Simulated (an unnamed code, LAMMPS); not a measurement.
# A ladder of settings on Zn2+ PF6- in dimethyl sulfoxide and tetrahydrofuran and trimethyl phosphate at 330 K (145 atoms), part 2 of 4

Aim: see how far forces, energy, pressure and gap of Zn2+ PF6- in dimethyl sulfoxide and tetrahydrofuran and trimethyl phosphate at 330 K (145 atoms) move when the settings change, and what each change costs. A setting counts as converged where the r.m.s. difference of forces stays under 1 % of the r.m.s. force.

unnamed code; Kohn-Sham DFT, PBE+D4, PAW (set soft_2), plane waves.

The cell: 29 C, 19 O, 5 P, 75 H, 4 S, 12 F and 1 Zn. The network of contacts between molecules at the start is that of the classical potential that made the cell. The density was typed from a rule of thumb and may lie off the real one at this temperature. Only the Γ point is sampled in the main run, in a cell whose shortest periodic width is 12 Å.

So far. Step 4 (Support functions medium): Forces differ from the reference by 5.4 meV/Å r.m.s., 0.57 % of their size, within a tolerance of 1 %; the energy by -4.3 meV/atom and the pressure by -0.026 GPa. It took 1.8 min and 21 cycles; the reference's time can't be set against it, since the two runs asked for unlike analyses.

## 5. Cutoff 600 eV

The basis is enlarged, to see how much basis error the reference still holds. It goes from 420 to 600 eV.

This step: Kohn-Sham DFT, PBE+D4, PAW (set soft_2), plane waves (unnamed code).

The input, input.yaml:

```yaml
crystal:
  lattice:
    - [11.87331, 0.0, 0.0]
    - [0.0, 11.87331, 0.0]
    - [0.0, 0.0, 11.87331]
  atoms:
    [... the 145 atom lines of step 3 ...]
kpoints:
  mp_grid: { grid: [1, 1, 1] }
hamiltonian:
  xc: pbe
  dispersion: d4
scf:
  occupations: { method: fixed }
output:
  forces: true
  stress: true
  populations: true
  dos:
    method: { smearing: { sigma: 0.08 } }
    de: 0.1
    projected: { site_lists: { C: [C], F: [F], H: [H], O: [O], P: [P] } }
  eigenvalues: true
basis:
  ecutwfc: "600 eV"
```

Command:

```bash
> dft run input.yaml --threads 8 --pin off --max-ram 15872MiB --backend cpu --events-out ev --progress --plain --runs-dir out
```

Log:

```text
[...]
Crystal: 145 atoms, lattice volume = 1673.846 Å³
Basis set: ecut = 600 eV, 55803 PW (Γ), exchange–correlation on 192×192×192 points (8 copies of the dense FFT grid, shifted against one another)
Bands: 370, of which v1, the nominal top of the filled ones, is band 225 counted from 1 (224 counted from 0)
Symmetry: 1 space group operations
[...]
k-points: 1
[...]
SCF iter   1: F=—  HF=-39669.049053 eV  |F-HF|=—  |Δ(HF+E_count)|=         —  Δρ=5.94e-3  dr2=1.11e0  ethr=1.77e-3  ⟨swp⟩=6.0  Hψ=1433  notcnv=0  defer=143
[...]
SCF iter  10: F=—  HF=-39668.657043 eV  |F-HF|=—  |Δ(HF+E_count)|=   2.59e-7  Δρ=3.57e-6  dr2=2.22e-7  ethr=3.20e-10  ⟨swp⟩=3.0  Hψ=452  notcnv=0  defer=143
SCF iter  11: F=-39668.657043 eV  HF=-39668.657043 eV  |F-HF|=2.77e-8  |Δ(HF+E_count)|=   2.96e-8  Δρ=1.83e-6  dr2=5.16e-8  ethr=2.22e-11  ⟨swp⟩=22.0  Hψ=3457  notcnv=0
SCF 1 converged in 11 iterations: F = -39668.657043 eV  dr2 = 5.16e-8
[...]
SCF converged after 11 iterations
Free energy (F): -39668.657043 eV
[...]
Internal energy: -39668.657043 eV  (E = F + TS)
E sigma→0 (E₀):  -39668.657043 eV
Fermi energy:    0.372856 eV
[...]
Σ components = -39668.657043   (vs F -39668.657043, Δ=0.00e0)
--- Forces (eV/Å), atoms counted from 1 ---
  atom   1  C     -0.87049949    -0.20677369     1.24906720
  atom   2  O      1.31546857    -0.38201013    -0.12868788
  atom   3  P     -0.81801737    -1.23681804     1.29757998
  atom   4  O      1.55784401     2.97104314    -1.77513168
[...]
atom 145  Zn     0.62826419     1.41316734     0.66917578
  max |Σ_I F_I| component: 1.50e-4 eV/Å
--- Stress (GPa, compression-positive) ---
        1.883524       0.272638      -0.187890
        0.272638       2.941517       0.848034
       -0.187891       0.848034       2.297904
  P = ⅓ Tr σ = 2.3743 GPa (23.743 kbar)
--- Band table (eV) ---
[...]
--- Löwdin populations: 145 sites ---
  site symbol       q [e]
     0      C      4.1890
     1      O      6.5147
     2      P      2.9016
[...]
144     Zn     10.4069
  spilling = 0.014917 (of n_electrons = 450.000000)
```

It took 19 s on 8 threads of Arm Neoverse V2, shared host; peak memory 3.4 GiB.

Forces differ from the reference by 4.8 meV/Å r.m.s., 0.51 % of their size, within a tolerance of 1 %; the energy by -3.3 meV/atom and the pressure by -0.022 GPa. It took 19 s and 11 cycles; the reference's time can't be set against it, since the two runs asked for unlike analyses.

## 6. Accuracy high

The program's preset is set to high. The cutoff stays at 420 eV, so this doesn't test the plane-wave basis.

input.yaml: that of step 5 with these lines changed.

```diff
@@ -17,3 +17,3 @@
   stress: true
-  populations: true
+  populations: intrinsic
   dos:
@@ -23,3 +23,2 @@
   eigenvalues: true
-basis:
-  ecutwfc: "600 eV"
+accuracy: high
```

Log:

```text
[...]
Crystal: 145 atoms, lattice volume = 1673.846 Å³
Basis set: ecut = 420 eV, 32675 PW (Γ), exchange–correlation on 180×180×180 points (8 copies of the dense FFT grid, shifted against one another)
Bands: 370, of which v1, the nominal top of the filled ones, is band 225 counted from 1 (224 counted from 0)
Symmetry: 1 space group operations
[...]
k-points: 1
[...]
SCF iter   1: F=—  HF=-39668.565337 eV  |F-HF|=—  |Δ(HF+E_count)|=         —  Δρ=5.85e-3  dr2=1.11e0  ethr=1.77e-3  ⟨swp⟩=6.0  Hψ=1433  notcnv=0  defer=142
[...]
SCF iter  13: F=—  HF=-39668.173071 eV  |F-HF|=—  |Δ(HF+E_count)|=   2.04e-9  Δρ=4.01e-7  dr2=2.43e-9  ethr=1.00e-12  ⟨swp⟩=5.0  Hψ=1055  notcnv=0
SCF iter  14: F=-39668.173071 eV  HF=-39668.173071 eV  |F-HF|=1.24e-10  |Δ(HF+E_count)|=  1.82e-10  Δρ=1.53e-7  dr2=4.07e-10  ethr=1.00e-12  ⟨swp⟩=6.0  Hψ=1054  notcnv=0
SCF 1 converged in 14 iterations: F = -39668.173071 eV  dr2 = 4.07e-10
[...]
SCF converged after 14 iterations
Free energy (F): -39668.173071 eV
[...]
Internal energy: -39668.173071 eV  (E = F + TS)
E sigma→0 (E₀):  -39668.173071 eV
Fermi energy:    0.373415 eV
[...]
Σ components = -39668.173071   (vs F -39668.173071, Δ=0.00e0)
--- Forces (eV/Å), atoms counted from 1 ---
  atom   1  C     -0.86414127    -0.20794508     1.24615553
  atom   2  O      1.31627287    -0.38184746    -0.12940124
  atom   3  P     -0.81799363    -1.23672300     1.29765072
  atom   4  O      1.55827882     2.97186052    -1.77563823
[...]
atom 145  Zn     0.62973812     1.41278809     0.67054446
  max |Σ_I F_I| component: 8.14e-6 eV/Å
--- Stress (GPa, compression-positive) ---
        1.905088       0.273967      -0.191141
        0.273967       2.965795       0.848824
       -0.191141       0.848823       2.318419
  P = ⅓ Tr σ = 2.3964 GPa (23.964 kbar)
--- Band table (eV) ---
[...]
--- intrinsic populations: 145 sites ---
  site symbol       q [e]
     0      C      4.2691
     1      O      6.6121
     2      P      2.9312
[...]
144     Zn     10.4257
  spilling = -0.000000 (of n_electrons = 450.000000)
```

It took 15 s on 8 threads; peak memory 2.3 GiB.

Forces differ from the reference by 0.013 meV/Å r.m.s., 0.0014 % of their size, well within a tolerance of 1 %.

## 7. Functional r2SCAN+D4 (500 eV)

The meta-GGA r2SCAN uses the kinetic energy density as well as the density and its gradient. Besides, the parameters of the dispersion term change with the functional and the cutoff goes from 420 to 500 eV.

This step: Kohn-Sham DFT, r2SCAN+D4, PAW (set soft_2), plane waves (unnamed code).

input.yaml, the sections that differ from step 6:

```yaml
hamiltonian:
  xc: r2scan
  dispersion: d4
output:
  forces: true
  stress: true
  populations: intrinsic
  dos:
    method: { smearing: { sigma: 0.1 } }
    de: 0.1
    projected: { site_lists: { C: [C], F: [F], H: [H], O: [O], P: [P] } }
  eigenvalues: true
# crystal, kpoints, scf: as in step 6
# accuracy: removed
```

Log:

```text
[...]
Crystal: 145 atoms, lattice volume = 1673.846 Å³
Basis set: ecut = 500 eV, 42499 PW (Γ), exchange–correlation on 360×360×360 points (64 copies of the dense FFT grid, shifted against one another)
Bands: 370, of which v1, the nominal top of the filled ones, is band 225 counted from 1 (224 counted from 0)
Symmetry: 1 space group operations
[...]
k-points: 1
[...]
SCF iter   1: F=—  HF=-39771.356404 eV  |F-HF|=—  |Δ(HF+E_count)|=         —  Δρ=8.95e-3  dr2=1.85e0  dr2_τ=9.84e0  ethr=1.77e-3  ⟨swp⟩=6.0  Hψ=1439  notcnv=0  defer=142
[...]
SCF iter  10: F=—  HF=-39769.704927 eV  |F-HF|=—  |Δ(HF+E_count)|=   3.75e-6  Δρ=5.40e-6  dr2=5.28e-7  dr2_τ=5.93e-8  ethr=6.52e-10  ⟨swp⟩=3.0  Hψ=457  notcnv=0  defer=143
SCF iter  11: F=-39769.704928 eV  HF=-39769.704928 eV  |F-HF|=2.41e-7  |Δ(HF+E_count)|=   9.42e-7  Δρ=1.63e-6  dr2=6.05e-8  dr2_τ=5.33e-9  ethr=2.22e-11  ⟨swp⟩=21.0  Hψ=3319  notcnv=0
SCF 1 converged in 11 iterations: F = -39769.704928 eV  dr2 = 6.05e-8
[...]
SCF converged after 11 iterations
Free energy (F): -39769.704928 eV
[...]
Internal energy: -39769.704928 eV  (E = F + TS)
E sigma→0 (E₀):  -39769.704928 eV
Fermi energy:    0.064896 eV
[...]
Σ components = -39769.704928   (vs F -39769.704928, Δ=0.00e0)
--- Forces (eV/Å), atoms counted from 1 ---
  atom   1  C     -0.94783697    -0.22948592     1.34342205
  atom   2  O      1.49220164    -0.61736937     0.29710455
  atom   3  P     -0.82998633    -1.26696224     1.33212985
  atom   4  O      1.90532449     3.33599257    -2.14265561
[...]
atom 145  Zn     0.68356290     1.42829833     0.67137728
  max |Σ_I F_I| component: 9.65e-5 eV/Å
--- Stress (GPa, compression-positive) ---
       -0.157502       0.274148      -0.136638
        0.274148       0.920661       0.942413
       -0.136638       0.942413       0.175752
  P = ⅓ Tr σ = 0.3130 GPa (3.130 kbar)
--- Band table (eV) ---
[...]
--- intrinsic populations: 145 sites ---
  site symbol       q [e]
     0      C      4.2532
     1      O      6.6373
     2      P      2.8644
[...]
144     Zn     10.4034
  spilling = 0.000000 (of n_electrons = 450.000000)
```

It took 32 s on 8 threads; peak memory 4.7 GiB.

Forces differ from the reference by 194 meV/Å r.m.s., 21 % of their size; the pressure by -2.1 GPa and the gap by +0.54 eV. It took 32 s and 11 cycles; the reference's time can't be set against it, since the two runs asked for unlike analyses.

## 8. Support functions high

The cell is solved in localised support functions. Besides, the program derives a nominal cutoff of 795 eV for this run, against the reference's 420.

This step: Kohn-Sham DFT, PBE+D4, PAW (set soft_2), localised support functions (high) (unnamed code).

input.yaml, the sections that differ from step 7:

```yaml
hamiltonian:
  xc: pbe
  dispersion: d4
scf:
  occupations: { method: fixed }
  eigensolver: { kind: { support_functions: { accuracy: high } } }
  max_iter: 150
output:
  forces: true
  stress: true
  populations: true
  dos:
    method: { smearing: { sigma: 0.1 } }
    de: 0.1
    projected: { site_lists: { C: [C], F: [F], H: [H], O: [O], P: [P] } }
  eigenvalues: true
# crystal, kpoints: as in step 7
```

Log:

```text
[...]
Crystal: 145 atoms, lattice volume = 1673.846 Å³
Basis set: ecut = 795 eV, 85159 PW (Γ), exchange–correlation on 250×250×250 points (8 copies of the dense FFT grid, shifted against one another)
Bands: 270, of which v1, the nominal top of the filled ones, is band 225 counted from 1 (224 counted from 0)
Symmetry: 1 space group operations
k-points: 1
[...]
SCF iter   1: F=—  HF=-39826.545924 eV  |F-HF|=—  |Δ(HF+E_count)|=         —  Δρ=2.64e-1  dr2=3.56e3  ethr=1.00e-1
[...]
SCF iter  23: F=—  HF=-39668.799271 eV  |F-HF|=—  |Δ(HF+E_count)|=   4.77e-4  Δρ=2.81e-6  dr2=1.79e-7  ethr=4.14e-11  κ⁻¹=1.4e-4(r=7)
SCF iter  24: F=-39668.799420 eV  HF=-39668.799420 eV  |F-HF|=9.50e-8  |Δ(HF+E_count)|=   1.49e-4  Δρ=2.38e-6  dr2=1.43e-7  ethr=3.97e-11
SCF 1 converged in 24 iterations: F = -39668.803262 eV  dr2 = 1.43e-7
[...]
SCF converged after 24 iterations
[...]
Free energy (F): -39668.803262 eV
[...]
Internal energy: -39668.803262 eV  (E = F + TS)
E sigma→0 (E₀):  -39668.803262 eV
Fermi energy:    0.372738 eV
[...]
Σ components = -39668.803262   (vs F -39668.803262, Δ=0.00e0)
--- Forces (eV/Å), atoms counted from 1 ---
  atom   1  C     -0.87024145    -0.20711150     1.24932653
  atom   2  O      1.31528083    -0.38240906    -0.12729671
  atom   3  P     -0.81799367    -1.23670433     1.29759728
  atom   4  O      1.55881600     2.97176113    -1.77597361
[...]
atom 145  Zn     0.62833134     1.41317619     0.66938195
  max |Σ_I F_I| component: 1.13e-3 eV/Å
--- Stress (GPa, compression-positive) ---
        1.876922       0.272767      -0.187766
        0.272766       2.934733       0.848169
       -0.187766       0.848169       2.290823
  P = ⅓ Tr σ = 2.3675 GPa (23.675 kbar)
--- Band table (eV) ---
[...]
--- Löwdin populations: 145 sites ---
  site symbol       q [e]
     0      C      4.1890
     1      O      6.5148
     2      P      2.9014
[...]
144     Zn     10.4069
  spilling = 0.014917 (of n_electrons = 450.000000)
[...]
```

It took 6.9 min on 8 threads; peak memory 14 GiB; 54 min of CPU time.

The program notes that no search for missed states was made.

Keys that differ from the reference: support_functions.accuracy = "high" and scf.max_iter = 150.

Forces differ from the reference by 5.2 meV/Å r.m.s., 0.55 % of their size, within a tolerance of 1 %; the energy by -4.3 meV/atom and the pressure by -0.029 GPa. It took 6.9 min and 24 cycles; the reference's time can't be set against it, since the two runs asked for unlike analyses.

## 9. Functional LDA (no dispersion)

LDA has no gradient correction and tends to overbind. Besides, the dispersion term is dropped.

This step: Kohn-Sham DFT, LDA, PAW (set soft_2), plane waves (unnamed code).

input.yaml, the sections that differ from step 8:

```yaml
hamiltonian:
  xc: lda
scf:
  occupations: { method: fixed }
output:
  forces: true
  stress: true
  populations: intrinsic
  dos:
    method: { smearing: { sigma: 0.1 } }
    de: 0.1
    projected: { site_lists: { C: [C], F: [F], H: [H], O: [O], P: [P] } }
  eigenvalues: true
# crystal, kpoints: as in step 8
```

Log:

```text
[...]
Crystal: 145 atoms, lattice volume = 1673.846 Å³
Basis set: ecut = 420 eV, 32675 PW (Γ)
Bands: 370, of which v1, the nominal top of the filled ones, is band 225 counted from 1 (224 counted from 0)
Symmetry: 1 space group operations
[...]
k-points: 1
[...]
SCF iter   1: F=—  HF=-38648.084885 eV  |F-HF|=—  |Δ(HF+E_count)|=         —  Δρ=1.10e-2  dr2=1.99e0  ethr=1.77e-3  ⟨swp⟩=6.0  Hψ=1431  notcnv=0  defer=141
[...]
SCF iter  10: F=—  HF=-38647.318542 eV  |F-HF|=—  |Δ(HF+E_count)|=   1.63e-6  Δρ=5.91e-6  dr2=6.00e-7  ethr=6.25e-10  ⟨swp⟩=3.0  Hψ=498  notcnv=0  defer=143
SCF iter  11: F=-38647.318542 eV  HF=-38647.318542 eV  |F-HF|=1.04e-7  |Δ(HF+E_count)|=   3.17e-7  Δρ=1.96e-6  dr2=7.88e-8  ethr=2.22e-11  ⟨swp⟩=21.0  Hψ=3628  notcnv=0
SCF 1 converged in 11 iterations: F = -38647.318542 eV  dr2 = 7.88e-8
[...]
SCF converged after 11 iterations
Free energy (F): -38647.318542 eV
[...]
Internal energy: -38647.318542 eV  (E = F + TS)
E sigma→0 (E₀):  -38647.318542 eV
Fermi energy:    0.118713 eV
[...]
Σ components = -38647.318542   (vs F -38647.318542, Δ=0.00e0)
--- Forces (eV/Å), atoms counted from 1 ---
  atom   1  C     -0.15022479    -0.38909560     0.98556730
  atom   2  O      1.13561966    -0.55395053     0.44442305
  atom   3  P     -0.74275327    -1.13998614     1.22826383
  atom   4  O      1.79556428     2.96580211    -1.95606378
[...]
atom 145  Zn     0.60669515     1.30057724     0.72116902
  max |Σ_I F_I| component: 4.42e-4 eV/Å
--- Stress (GPa, compression-positive) ---
       -0.376974       0.278429      -0.298629
        0.278429       0.636402       0.836206
       -0.298629       0.836206      -0.159097
  P = ⅓ Tr σ = 0.0334 GPa (0.334 kbar)
--- Band table (eV) ---
[...]
--- intrinsic populations: 145 sites ---
  site symbol       q [e]
     0      C      4.2989
     1      O      6.6026
     2      P      2.9593
[...]
144     Zn     10.4480
  spilling = 0.000000 (of n_electrons = 450.000000)
```

Run time: 12 s. Hardware: 8 threads; peak memory 2 GiB; 91 s of CPU time.

Keys that differ from the reference: hamiltonian.dispersion removed and hamiltonian.xc = "lda".

Forces differ from the reference by 280 meV/Å r.m.s., 30 % of their size; the pressure by -2.4 GPa and the gap by -0.15 eV.

## 10. K-mesh 2×2×2

A denser mesh tests the sampling of the Brillouin zone.

This step: Kohn-Sham DFT, PBE+D4, PAW (set soft_2), plane waves (unnamed code).

input.yaml, the sections that differ from step 9:

```yaml
kpoints:
  mp_grid: { grid: [2, 2, 2] }
hamiltonian:
  xc: pbe
  dispersion: d4
output:
  forces: true
  stress: true
  populations: intrinsic
  dos:
    method: { smearing: { sigma: 0.15 } }
    de: 0.1
    projected: { site_lists: { C: [C], F: [F], H: [H], O: [O], P: [P] } }
  eigenvalues: true
# crystal, scf: as in step 9
```

Log:

```text
[...]
Crystal: 145 atoms, lattice volume = 1673.846 Å³
Basis set: ecut = 420 eV, 32675 PW (Γ), exchange–correlation on 160×160×160 points (8 copies of the dense FFT grid, shifted against one another)
Bands: 370, of which v1, the nominal top of the filled ones, is band 225 counted from 1 (224 counted from 0)
Symmetry: 1 space group operations
[...]
k-points: 8
[...]
SCF iter   1: F=—  HF=-39668.574903 eV  |F-HF|=—  |Δ(HF+E_count)|=         —  Δρ=5.84e-3  dr2=1.10e0  ethr=1.77e-3  ⟨swp⟩=5.9  Hψ=11447  notcnv=0  defer=1136
[...]
SCF iter  10: F=—  HF=-39668.182146 eV  |F-HF|=—  |Δ(HF+E_count)|=   1.82e-7  Δρ=3.50e-6  dr2=2.21e-7  ethr=3.36e-10  ⟨swp⟩=3.0  Hψ=3747  notcnv=0  defer=1143
SCF iter  11: F=-39668.182146 eV  HF=-39668.182146 eV  |F-HF|=3.24e-8  |Δ(HF+E_count)|=   2.62e-8  Δρ=1.89e-6  dr2=5.60e-8  ethr=2.22e-11  ⟨swp⟩=23.0  Hψ=27338  notcnv=0
SCF 1 converged in 11 iterations: F = -39668.182146 eV  dr2 = 5.60e-8
[...]
SCF converged after 11 iterations
Free energy (F): -39668.182146 eV
[...]
Internal energy: -39668.182146 eV  (E = F + TS)
E sigma→0 (E₀):  -39668.182146 eV
Fermi energy:    0.372023 eV
[...]
Σ components = -39668.182146   (vs F -39668.182146, Δ=0.00e0)
--- Forces (eV/Å), atoms counted from 1 ---
  atom   1  C     -0.86461712    -0.20738343     1.24614238
  atom   2  O      1.31666388    -0.38226717    -0.12989804
  atom   3  P     -0.82016077    -1.23796635     1.29901303
  atom   4  O      1.55741314     2.97584194    -1.77615594
[...]
atom 145  Zn     0.63084100     1.41452477     0.67072082
  max |Σ_I F_I| component: 1.82e-4 eV/Å
--- Stress (GPa, compression-positive) ---
        1.906219       0.273579      -0.190759
        0.273579       2.965993       0.848864
       -0.190759       0.848863       2.320250
  P = ⅓ Tr σ = 2.3975 GPa (23.975 kbar)
--- Band table (eV; the first three rows and the last of 8) ---
[...]
--- intrinsic populations: 145 sites ---
  site symbol       q [e]
     0      C      4.2691
     1      O      6.6121
     2      P      2.9312
[...]
144     Zn     10.4261
  spilling = -0.000000 (of n_electrons = 450.000000)
```

It took 1.7 min on 8 threads; peak memory 12 GiB.

The program notes that it cut back its work space to fit the memory limit.

Forces differ from the reference by 0.96 meV/Å r.m.s., 0.10 % of their size, well within a tolerance of 1 %; the energy by -0.063 meV/atom. It took 1.7 min and 11 cycles; the reference's time can't be set against it, since the two runs asked for unlike analyses.

[end of part 2 of 4]

[Logs are printed without paths, hosts, clocks, repeated set-up lines and the standing remarks that a program may print on its own settings, such as how far it seeks lower states.]

[Hosts, paths, dates, database ids (printed as entryN), source tags and the programs' standing remarks are cut or masked in the printed files.]
